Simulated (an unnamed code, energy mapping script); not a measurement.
# GdSe in the rock-salt structure: J from the energies of magnetic orders

Wanted: the magnetic order of GdSe in the rock-salt structure, its couplings and an estimate of its ordering temperature, by LDA+U (7.2 eV).

Calculated with the unnamed code; LDA with U = 7.2 eV on Gd f, atomic projectors, cutoff 650 eV, atomic projectors; plane waves, collinear spin, no spin–orbit coupling.

### Step 1. The structure

It takes space group Fm-3m (No. 225, cubic). The conventional cell has a = 5.846 Å, b = 5.846 Å, c = 5.846 Å, α = 90.00°, β = 90.00°, γ = 90.00°. Nearest to Gd lie 6 Se at 2.92 Å. Nearest to Se lie 6 Gd at 2.92 Å. rocksalt prototype, lattice guessed from radii. Farther neighbours and most contacts between anions are not listed.

This cell was built for the study (rocksalt prototype, lattice guessed from radii), not taken from an experiment; the compound need not form in this structure.

The cell was relaxed beforehand in the unnamed code under PBE with U = 6 eV on Gd f, ortho-atomic projectors, from parallel moments.

The U corrects the self-interaction that lets semilocal functionals spread d and f electrons too far. Its value here is typed, not computed. Settings are also changed on purpose: cutoff 650 eV, atomic projectors.

### Step 2. One set of occupation matrices for all orders

A corrected shell can settle in several orbital fillings. One parallel run, with an occupation width a fifth wider than the orders use, therefore is to supply the occupation matrices. All orders start from them.

Contents of input.yaml:

```yaml
crystal:
  lattice:
    - [0.0, 2.923153788, 2.923153788]
    - [2.923153788, 0.0, 2.923153788]
    - [2.923153788, 2.923153788, 0.0]
  atoms:
    - { symbol: Gd, position: [0.0, 0.0, 0.0], spin: 7.0 }
    - { symbol: Se, position: [0.5, 0.5, 0.5] }
magnetization:
  spin_polarized: true
kpoints:
  mp_grid: { grid: [11, 11, 11] }
hamiltonian:
  xc: lda
  hubbard: { sites: [{ species: Gd, l: f, u_eff: 7.2 }], projectors: atomic }
scf:
  occupations: { method: fermi_dirac, width: 0.06 }
output:
  eigenvalues: true
basis:
  ecutwfc: 650.0
```

Command:

```bash
$ dft run input.yaml --threads 4 --pin off --max-ram 8192MiB --backend cpu --events-out ev --progress --plain --runs-dir out
```

Numbers of over 12 decimals in the logs are rounded to 6 here.

The program printed:

```text
Engine: dft, aarch64-unknown-linux-gnu
Pseudopotentials: kind: paw
Pseudopotential: Gd, paw, valence charge 18, recommended cutoff 420 eV (normal), Gd.paw
Pseudopotential: Se, paw, valence charge 16, recommended cutoff 420 eV (normal), Se.paw
Functional definition: SPW92
  exchange = slater_x
  correlation = pw_c
Crystal: 2 atoms, lattice volume = 49.956 Å³
Basis set: ecut = 650 eV, 1893 PW (Γ)
Bands: 25, of which v1, the nominal top of the filled ones, is band 17 counted from 1 (16 counted from 0)
Symmetry: 48 space group operations
Space group: Fm-3m (ITA 225), of the structure as read, at distance tolerance 3.7e-5 Å
Magnetic group: BNS 225.116 (UNI 1618), of the structure as read, at distance tolerance 3.7e-5 Å
k-points: 56 of 1331
Non-local potential: Gd, projectors of the file, l = 0: 3, l = 1: 2, l = 2: 2, l = 3: 3
Non-local potential: Se, projectors of the file, l = 0: 2, l = 1: 2, l = 2: 3, l = 3: 1
PAW form: soft (Blöchl's): semilocal exchange-correlation on the pseudo side does not see the compensation charge
PAW frozen core: Gd, regenerated for the run's functional, and the local potential with it (the file was generated under x = pbe(κ = 0.804, μ = 0.219515), c = pbe(β = 0.066725))
PAW frozen core: Se, regenerated for the run's functional, and the local potential with it (the file was generated under x = pbe(κ = 0.804, μ = 0.219515), c = pbe(β = 0.066725))
PAW one-centre angular grid: Gd, 590 points (default); XC on 64 Gauss nodes
PAW one-centre angular grid: Se, 590 points (default); XC on 64 Gauss nodes
Initial density: superposition of atomic densities (chi_scale 0.1, normalization cell, long waves kept (reshape's long-wave potential 0.00 eV rms))
Starting moments: Σ|m| = 7 μB on 1 of 2 sites
Initial wavefunctions: pseudopotential atomic-orbital guess
Functional: x = slater, c = lda
SCF iter   1: F=—  HF=-14514.440137 eV  |F-HF|=—  |Δ(HF+E_count)|=         —  Δρ=4.54e-2 (↑4.54e-2 ↓3.01e-2)  dr2=4.35e0  dr2_m=1.49e-1  M=6.954 μB ∫|m|=7.063 μB  β_m=0.30  ethr=3.10e-3  ⟨swp⟩=5.6  Hψ=23860  notcnv=0  defer=1
Mixer restart at iter 1: flushing history
automatic band count: the SCF goes on with 29 bands, as 25 were too few: the levels above may hold too much charge
preconditioner: auto → Kerker (q_TF=auto, 2.559 Å⁻¹)  [metal: Δε(μ)=0.007 eV  Ē_g=15.933 eV  σ=0.060 eV  W_gap=0.03  n_scr=14 (ndim 8)  ℏωp=24.6 eV  f_vac=0.000  D(μ)=4.04/eV (n_scr^D=58)]
spin=Collinear: Kerker preconditioning applied to the charge; magnetization (m = ρ↑ − ρ↓) channel mixes plain (no charge-response kernel on spin).
[...]
SCF iter   6: F=—  HF=-14513.553498 eV  |F-HF|=—  |Δ(HF+E_count)|=   8.52e-4  Δρ=7.43e-4 (↑3.07e-4 ↓7.43e-4)  dr2=4.96e-4  dr2_m=4.33e-5  M=7.275 μB ∫|m|=7.351 μB  β_m=0.83  ethr=8.93e-6  ⟨swp⟩=2.0  Hψ=5787  notcnv=0  defer=300
SCF iter   7: F=—  HF=-14513.553434 eV  |F-HF|=—  |Δ(HF+E_count)|=   6.46e-5  Δρ=1.60e-4 (↑1.29e-4 ↓1.60e-4)  dr2=2.34e-5  dr2_m=3.66e-7  M=7.278 μB ∫|m|=7.355 μB  β_m=0.92  ethr=1.46e-6  ⟨swp⟩=2.0  Hψ=4605  notcnv=0  defer=300
SCF iter   8: F=—  HF=-14513.553463 eV  |F-HF|=—  |Δ(HF+E_count)|=   2.93e-5  Δρ=5.64e-5 (↑2.70e-5 ↓5.64e-5)  dr2=2.11e-6  dr2_m=5.33e-7  M=7.278 μB ∫|m|=7.355 μB  β_m=0.96  ethr=6.88e-8  ⟨swp⟩=2.1  Hψ=5020  notcnv=0  defer=300
SCF iter   9: F=—  HF=-14513.553466 eV  |F-HF|=—  |Δ(HF+E_count)|=   3.08e-6  Δρ=1.04e-5 (↑5.77e-6 ↓1.04e-5)  dr2=5.01e-8  dr2_m=1.81e-8  M=7.279 μB ∫|m|=7.355 μB  β_m=0.98  ethr=6.19e-9  ⟨swp⟩=2.6  Hψ=5173  notcnv=0  defer=300
SCF iter  10: F=-14513.553466 eV  HF=-14513.553466 eV  |F-HF|=3.04e-9  |Δ(HF+E_count)|=   7.59e-8  Δρ=2.66e-6 (↑2.66e-6 ↓2.11e-6)  dr2=9.22e-9  dr2_m=1.15e-9  M=7.279 μB ∫|m|=7.355 μB  ethr=1.47e-10  ⟨swp⟩=7.2  Hψ=13762  notcnv=0
SCF 1 converged in 10 iterations: F = -14513.553466 eV  dr2 = 9.22e-9
[...]
SCF converged after 10 iterations
Magnetization: 7.2790 μB (20.6395 up, 13.3605 down)
Absolute magnetization: 7.3521 μB (∫|ρ↑−ρ↓|, with the PAW one-centre terms)
Spin contamination: 0.0089 ħ² per cell (⟨S²⟩ above its minimum at these occupations)
Per-site moments (μB) at R_I (Å): [(7.106589, 1.20580093755), (-0.033200, 1.20580093755)]
Free energy (F): -14513.553466 eV
Harris-Foulkes:  -14513.553466 eV  (|F-HF|=3.04e-9)
Internal energy: -14513.541095 eV  (E = F + TS)
E sigma→0 (E₀):  -14513.547281 eV
Entropy (-TS):   -0.012371 eV (-6.186 meV/atom)
Fermi energy:    13.632331 eV
--- Per-component energies (eV) ---
  E_band       = -380.681004
  E_kinetic    = 527.068931
  E_local      = -4242.135561  (includes V_loc(G=0)·N_el)
  E_nonlocal   = -298.288799
  E_hartree    = 1952.418016
  E_xc         = -337.697201
  E_vxc        = -354.595013  (∫ρ·V_xc dr)
  E_hubbard    = 0.137138  (on-site DFT+U / exact-exchange correction)
  E_vhub       = -25.020651  (the Hubbard potential's part of the band-sum identity)
  E_paw        = -8070.661641  (= ΣΔE_a)
  E_vpaw       = 107.449735  (= ΣTr[D̂ρ^β])
  E_aug_tail   = -0.000068  (compensation charges beyond the density's cutoff)
  E_ewald      = -4047.878305
  E_core_change = 3.496395  (= ΣΔE_core)
  E_smearing   = -0.012371  (= −TS)
  E_closure    = -0.000000  (closes the sum)
  Σ components = -14513.553466   (vs F -14513.553466, Δ=0.00e0)
--- Band table (eV; the first three rows and the last of 112) ---
  k-point 0 ↑: bands = [... 13 lower, 3.6950, 3.7707, 3.7707, 3.7707, 10.8701, 10.8701, 10.8701, 13.0855, ... 8 higher]
  k-point 1 ↑: bands = [... 13 lower, 3.6985, 3.7658, 3.7658, 3.7709, 10.2671, 10.5573, 10.5573, 13.2082, ... 8 higher]
  k-point 2 ↑: bands = [... 13 lower, 3.7086, 3.7531, 3.7531, 3.7714, 9.2016, 9.9579, 9.9579, 13.3851, ... 8 higher]
  k-point 55 ↓: bands = [... 13 lower, 14.3029, 14.9752, 15.9123, 15.9266, 15.9325, 15.9921, 16.0395, 16.1129, ... 8 higher]
Occupation matrices written to <dir>
```

It took 6.6 s on 4 threads of Arm Neoverse V2, shared host; peak memory 0.61 GiB.

The column dr2 measures how far the density is from self-consistency, as an energy; F and HF (Harris–Foulkes) agree once it is small.

This step gave:

* final state: ferromagnetic
* electrons in the corrected shells: 7.026 e
* largest moment: 7.107 μB

### Step 3. Order 1: parallel, cell A of 4 atoms

Each cell gets its own parallel run on the same mesh, so that most of the mesh error cancels in the differences.

Contents of input.yaml:

```yaml
crystal:
  lattice:
    - [0.0, -2.923153788, -2.923153788]
    - [0.0, 2.923153788, -2.923153788]
    - [5.846307576, 0.0, 0.0]
  atoms:
    - { symbol: Gd, position: [0.5, 0.5, 0.5], spin: 7.0 }
    - { symbol: Gd, position: [0.0, 0.0, 0.0], spin: 7.0 }
    - { symbol: Se, position: [0.5, 0.5, 0.0] }
    - { symbol: Se, position: [0.0, 0.0, 0.5] }
magnetization:
  spin_polarized: true
kpoints:
  mp_grid: { grid: [9, 9, 6] }
hamiltonian:
  xc: lda
  hubbard:
    sites:
      - { species: Gd, l: f, u_eff: 7.2 }
      - { site: 0, l: f, u_eff: 7.2, starting_ns: [{ spin: up, occupation_matrix: gd1_major }, { spin: down, occupation_matrix: gd1_minor }] }
      - { site: 1, l: f, u_eff: 7.2, starting_ns: [{ spin: up, occupation_matrix: gd1_major }, { spin: down, occupation_matrix: gd1_minor }] }
    projectors: atomic
    occupation_matrices:
      gd1_major:
        matrix:
          - [0.999, 0.0, 0.0, 0.0, 0.0, 0.0, 0.0]
          - [0.0, 0.999, 0.0, 0.0, 0.0, 0.0, 0.0]
          - [0.0, 0.0, 0.999, 0.0, 0.0, 0.0, 0.0]
          - [0.0, 0.0, 0.0, 0.999, 0.0, 0.0, 0.0]
          - [0.0, 0.0, 0.0, 0.0, 0.999, 0.0, 0.0]
          - [0.0, 0.0, 0.0, 0.0, 0.0, 0.999, 0.0]
          - [0.0, 0.0, 0.0, 0.0, 0.0, 0.0, 0.999]
      gd1_minor:
        matrix:
          - [0.007, 0.0, 0.0, 0.0, 0.0, 0.0, 0.0]
          - [0.0, 0.005, 0.0, 0.0, 0.0, -0.002, 0.0]
          - [0.0, 0.0, 0.005, 0.0, 0.0, 0.0, 0.002]
          - [0.0, 0.0, 0.0, 0.003, 0.0, 0.0, 0.0]
          - [0.0, 0.0, 0.0, 0.0, 0.001, 0.0, 0.0]
          - [0.0, -0.002, 0.0, 0.0, 0.0, 0.006, 0.0]
          - [0.0, 0.0, 0.002, 0.0, 0.0, 0.0, 0.006]
scf:
  occupations: { method: fermi_dirac, width: 0.05 }
output:
  eigenvalues: true
basis:
  ecutwfc: 650.0
```

The program printed:

```text
Warning: crystal.symmetry: narrowed to the stabiliser of the occupation matrices — unitary ops 32 → 16; lowered by the specified shells (site 0, l: f), (site 1, l: f); largest admitted image defect 4.4e-16, smallest excluded 5.6e-4 — at a rounding scale rather than a splitting's, so precision (not physics) most likely lowered the group: (i) a fixed point transcribed at too few decimals — re-emit the block at full precision (to 7 decimals or more, rounded to nearest) from a symmetrised source (a converged report's `n_mat` / `n_mat_spinor`) (of a frozen-density pass: in the run whose state it reads); [rest of the remark cut]
[...]
Crystal: 4 atoms, lattice volume = 99.911 Å³
Basis set: ecut = 650 eV, 3761 PW (Γ)
Bands: 50, of which v1, the nominal top of the filled ones, is band 34 counted from 1 (33 counted from 0)
Symmetry: 16 space group operations
k-points: 100 of 486
[...]
Starting moments: Σ|m| = 14 μB on 2 of 4 sites
[...]
SCF iter   1: F=—  HF=-29029.087607 eV  |F-HF|=—  |Δ(HF+E_count)|=         —  Δρ=4.75e-2 (↑4.75e-2 ↓4.25e-2)  dr2=6.35e0  dr2_m=9.89e-1  M=14.413 μB ∫|m|=14.578 μB  β_m=1.00  ethr=3.10e-3  ⟨swp⟩=5.8  Hψ=32016  notcnv=0  defer=46
[...]
SCF iter   5: F=—  HF=-29027.097398 eV  |F-HF|=—  |Δ(HF+E_count)|=   1.71e-2  Δρ=9.77e-4 (↑9.77e-4 ↓7.48e-4)  dr2=2.63e-3  dr2_m=8.94e-5  M=14.461 μB ∫|m|=14.637 μB  β_m=0.30  ethr=3.12e-5  ⟨swp⟩=2.3  Hψ=19234  notcnv=0  defer=550
[...]
spin-set hold released at iteration 5 (site moments contracting): the magnetisation degrees of freedom join the quasi-Newton model from the next iteration; the mixer history was flushed
SCF iter   6: F=—  HF=-29027.098617 eV  |F-HF|=—  |Δ(HF+E_count)|=   1.22e-3  Δρ=8.59e-4 (↑8.59e-4 ↓6.31e-4)  dr2=2.81e-3  dr2_m=4.84e-5  M=14.459 μB ∫|m|=14.634 μB  β_m=0.59  ethr=3.87e-6  ⟨swp⟩=2.1  Hψ=18118  notcnv=0  defer=550
[...]
SCF iter  12: F=-29027.104391 eV  HF=-29027.104391 eV  |F-HF|=3.91e-9  |Δ(HF+E_count)|=   2.27e-9  Δρ=1.85e-6 (↑1.78e-6 ↓1.85e-6)  dr2=1.57e-8  dr2_m=2.21e-11  M=14.458 μB ∫|m|=14.629 μB  ethr=1.47e-10  ⟨swp⟩=9.2  Hψ=33214  notcnv=0
SCF 1 converged in 12 iterations: F = -29027.104391 eV  dr2 = 1.57e-8
[...]
SCF converged after 12 iterations
Magnetization: 14.4578 μB (41.2289 up, 26.7711 down)
Absolute magnetization: 14.6225 μB (∫|ρ↑−ρ↓|, with the PAW one-centre terms)
[...]
Per-site moments (μB) at R_I (Å): [(7.089600, 1.20580093755), (7.089600, 1.20580093755), (-0.038882, 1.20580093755), (-0.038882, 1.20580093755)]
Free energy (F): -29027.104391 eV
[...]
Internal energy: -29027.089479 eV  (E = F + TS)
E sigma→0 (E₀):  -29027.096935 eV
Entropy (-TS):   -0.014912 eV (-3.728 meV/atom)
Fermi energy:    13.620688 eV
[...]
--- Specified on-site occupations, and those of the state reported ---
  electrons in the specified blocks: 14.0520 specified, 14.0552 found
  site 1 (l=f) ↓: largest change of an orbital's occupation 0.0005; electrons 0.0330 specified, 0.0336 found; spectral distance 0.0008
[...]
site 1 (l=f) ↑: largest change of an orbital's occupation 0.0002; electrons 6.9930 specified, 6.9940 found; spectral distance 0.0004
[...]
--- Band table (eV; the first three rows and the last of 200) ---
  k-point 0 ↑: bands = [... 30 lower, 3.7613, 3.7689, 3.7689, 3.7690, 8.5192, 10.0544, 10.0544, 10.8743, ... 12 higher]
  k-point 1 ↑: bands = [... 30 lower, 3.7562, 3.7653, 3.7654, 3.7654, 8.3217, 10.0236, 10.0501, 10.0501, ... 12 higher]
  k-point 2 ↑: bands = [... 30 lower, 3.7426, 3.7551, 3.7558, 3.7558, 8.0441, 8.8651, 10.0658, 10.0658, ... 12 higher]
  k-point 99 ↓: bands = [... 30 lower, 15.8976, 15.8976, 15.9181, 15.9181, 15.9235, 15.9235, 15.9887, 15.9887, ... 12 higher]
Occupation matrices written to <dir>
```

The job ended after 33 s (4 threads; peak memory 1.7 GiB; 2.1 min of CPU time).

Spin moment in the sphere by atom:

```csv
atom,spin moment in the sphere (μB)
Gd1,7.09
Gd2,7.09
Se3,-0.04
Se4,-0.04
```

The run ends ferromagnetic.

### Step 4. Run 2 (compensated +−; cell A, 4 atoms)

This order reverses 8 of the 12 neighbours at 4.13 Å, 0 of the 6 neighbours at 5.85 Å and 16 of the 24 neighbours at 7.16 Å, counted for an average magnetic atom.

input.yaml: that of step 3 with these lines changed.

```diff
@@ -7,3 +7,3 @@
     - { symbol: Gd, position: [0.5, 0.5, 0.5], spin: 7.0 }
-    - { symbol: Gd, position: [0.0, 0.0, 0.0], spin: 7.0 }
+    - { symbol: Gd, position: [0.0, 0.0, 0.0], spin: -7.0 }
     - { symbol: Se, position: [0.5, 0.5, 0.0] }
@@ -20,3 +20,3 @@
       - { site: 0, l: f, u_eff: 7.2, starting_ns: [{ spin: up, occupation_matrix: gd1_major }, { spin: down, occupation_matrix: gd1_minor }] }
-      - { site: 1, l: f, u_eff: 7.2, starting_ns: [{ spin: up, occupation_matrix: gd1_major }, { spin: down, occupation_matrix: gd1_minor }] }
+      - { site: 1, l: f, u_eff: 7.2, starting_ns: [{ spin: up, occupation_matrix: gd1_minor }, { spin: down, occupation_matrix: gd1_major }] }
     projectors: atomic
```

The program printed:

```text
[...]
Crystal: 4 atoms, lattice volume = 99.911 Å³
Basis set: ecut = 650 eV, 3761 PW (Γ)
Bands: 50, of which v1, the nominal top of the filled ones, is band 34 counted from 1 (33 counted from 0)
Symmetry: 8 space group operations
k-points: 100 of 486
[...]
Starting moments: Σ|m| = 14 μB on 2 of 4 sites
[...]
SCF iter   1: F=—  HF=-29029.096765 eV  |F-HF|=—  |Δ(HF+E_count)|=         —  Δρ=4.49e-2 (↑4.49e-2 ↓4.49e-2)  dr2=6.37e0  dr2_m=9.76e-1  M=0.000 μB ∫|m|=14.517 μB  β_m=1.00  ethr=3.10e-3  ⟨swp⟩=5.8  Hψ=16646  notcnv=0  defer=34
[...]
SCF iter  12: F=-29027.108003 eV  HF=-29027.108003 eV  |F-HF|=4.38e-9  |Δ(HF+E_count)|=   1.89e-9  Δρ=1.83e-6 (↑1.83e-6 ↓1.83e-6)  dr2=1.65e-8  dr2_m=2.92e-11  M=0.000 μB ∫|m|=14.539 μB  ethr=1.47e-10  ⟨swp⟩=10.0  Hψ=18089  notcnv=0
SCF 1 converged in 12 iterations: F = -29027.108003 eV  dr2 = 1.65e-8
[...]
SCF converged after 12 iterations
Magnetization: 0.0000 μB (34.0000 up, 34.0000 down)
Absolute magnetization: 14.5378 μB (∫|ρ↑−ρ↓|, with the PAW one-centre terms)
[...]
Per-site moments (μB) at R_I (Å): [(7.089857, 1.20580093755), (-7.089857, 1.20580093755), (0.011344, 1.20580093755), (-0.011344, 1.20580093755)]
Free energy (F): -29027.108003 eV
[...]
Internal energy: -29027.092821 eV  (E = F + TS)
E sigma→0 (E₀):  -29027.100412 eV
Entropy (-TS):   -0.015182 eV (-3.796 meV/atom)
Fermi energy:    13.592819 eV
[...]
--- Specified on-site occupations, and those of the state reported ---
  electrons in the specified blocks: 14.0520 specified, 14.0585 found
[...]
--- Band table (eV; the first three rows and the last of 200) ---
  k-point 0 ↑: bands = [... 30 lower, 10.7922, 10.7922, 10.7931, 11.4896, 13.3823, 13.3823, 13.4621, 13.9695, ... 12 higher]
  k-point 1 ↑: bands = [... 30 lower, 10.0603, 10.6405, 10.6405, 11.5756, 13.2808, 13.7366, 13.7366, 14.1409, ... 12 higher]
  k-point 2 ↑: bands = [... 30 lower, 10.0736, 10.3714, 10.3714, 11.8122, 12.8717, 14.2757, 14.4004, 14.5487, ... 12 higher]
  k-point 99 ↓: bands = [... 30 lower, 8.9368, 9.0303, 9.1140, 14.1350, 14.1500, 14.7393, 14.7956, 15.6486, ... 12 higher]
Occupation matrices written to <dir>
```

Elapsed: 18 s, on 4 threads; peak memory 1.6 GiB.

Spin moment in the sphere by atom:

```csv
atom,spin moment in the sphere (μB)
Gd1,7.09
Gd2,-7.09
Se3,0.01
Se4,-0.01
```

The run ends antiferromagnetic, 1.74 meV a magnetic atom below the parallel order of its cell (energies taken at zero occupation width, not the printed F).

### Step 5. Order 3: parallel, cell B of 4 atoms

The parallel order again, as the reference for this cell.

This run holds the same structure in another cell (c 5.846 → 7.160 Å, α 90.0 → 73.2°, β 90.0 → 73.2°, γ 90.0 → 60.0°).

input.yaml: that of step 4 with these lines changed.

```diff
@@ -3,9 +3,9 @@
     - [0.0, -2.923153788, -2.923153788]
-    - [0.0, 2.923153788, -2.923153788]
-    - [5.846307576, 0.0, 0.0]
+    - [-2.923153788, 0.0, -2.923153788]
+    - [2.923153788, 2.923153788, -5.846307576]
   atoms:
     - { symbol: Gd, position: [0.5, 0.5, 0.5], spin: 7.0 }
-    - { symbol: Gd, position: [0.0, 0.0, 0.0], spin: -7.0 }
-    - { symbol: Se, position: [0.5, 0.5, 0.0] }
-    - { symbol: Se, position: [0.0, 0.0, 0.5] }
+    - { symbol: Gd, position: [0.0, 0.0, 0.0], spin: 7.0 }
+    - { symbol: Se, position: [0.75, 0.75, 0.75] }
+    - { symbol: Se, position: [0.25, 0.25, 0.25] }
 magnetization:
@@ -13,3 +13,3 @@
 kpoints:
-  mp_grid: { grid: [9, 9, 6] }
+  mp_grid: { grid: [10, 10, 10] }
 hamiltonian:
@@ -20,3 +20,3 @@
       - { site: 0, l: f, u_eff: 7.2, starting_ns: [{ spin: up, occupation_matrix: gd1_major }, { spin: down, occupation_matrix: gd1_minor }] }
-      - { site: 1, l: f, u_eff: 7.2, starting_ns: [{ spin: up, occupation_matrix: gd1_minor }, { spin: down, occupation_matrix: gd1_major }] }
+      - { site: 1, l: f, u_eff: 7.2, starting_ns: [{ spin: up, occupation_matrix: gd1_major }, { spin: down, occupation_matrix: gd1_minor }] }
     projectors: atomic
```

The program printed:

```text
[...]
Crystal: 4 atoms, lattice volume = 99.911 Å³
Basis set: ecut = 650 eV, 3785 PW (Γ)
Bands: 50, of which v1, the nominal top of the filled ones, is band 34 counted from 1 (33 counted from 0)
Symmetry: 8 space group operations
k-points: 282 of 1000
[...]
Starting moments: Σ|m| = 14 μB on 2 of 4 sites
[...]
k-point 1 ↑: bands = [... 30 lower, 3.7668, 3.7683, 3.7706, 3.8142, 6.9759, 8.7787, 8.7787, 10.6604, ... 12 higher]
  k-point 2 ↑: bands = [... 30 lower, 3.7624, 3.7685, 3.7704, 3.7869, 7.1827, 8.8770, 8.8770, 10.1697, ... 12 higher]
  k-point 281 ↓: bands = [... 30 lower, 15.8962, 15.8962, 15.9135, 15.9135, 15.9141, 15.9141, 16.0147, 16.0147, ... 12 higher]
Occupation matrices written to <dir>
[key lines of the parts left out:]
SCF converged after 12 iterations
Magnetization: 14.5054 μB (41.2527 up, 26.7473 down)
Free energy (F): -29027.103249 eV
Fermi energy:    13.634267 eV
```

Run time: 78 s. Hardware: 4 threads; peak memory 3.8 GiB; 5 min of CPU time.

The run ends ferromagnetic. For each magnetic atom its energy differs from the parallel run of the first cell by 0.74 meV, an error that one common reference would have brought in.

(Part 1 of 3 ends here.)

[Logs and program files are shortened in this print: banners, set-up blocks, solver, clock and traceback lines can be left out without a mark of their own.]

[Logs are printed without paths, hosts, clocks, repeated set-up lines and the standing remarks that a program may print on its own settings, such as how far it seeks lower states.]

[Hosts, paths, dates, database ids (printed as entryN), source tags and the programs' standing remarks are cut or masked in the printed files.]

[Where a cell is said to come from a database of computed structures, the database is the Materials Project.]
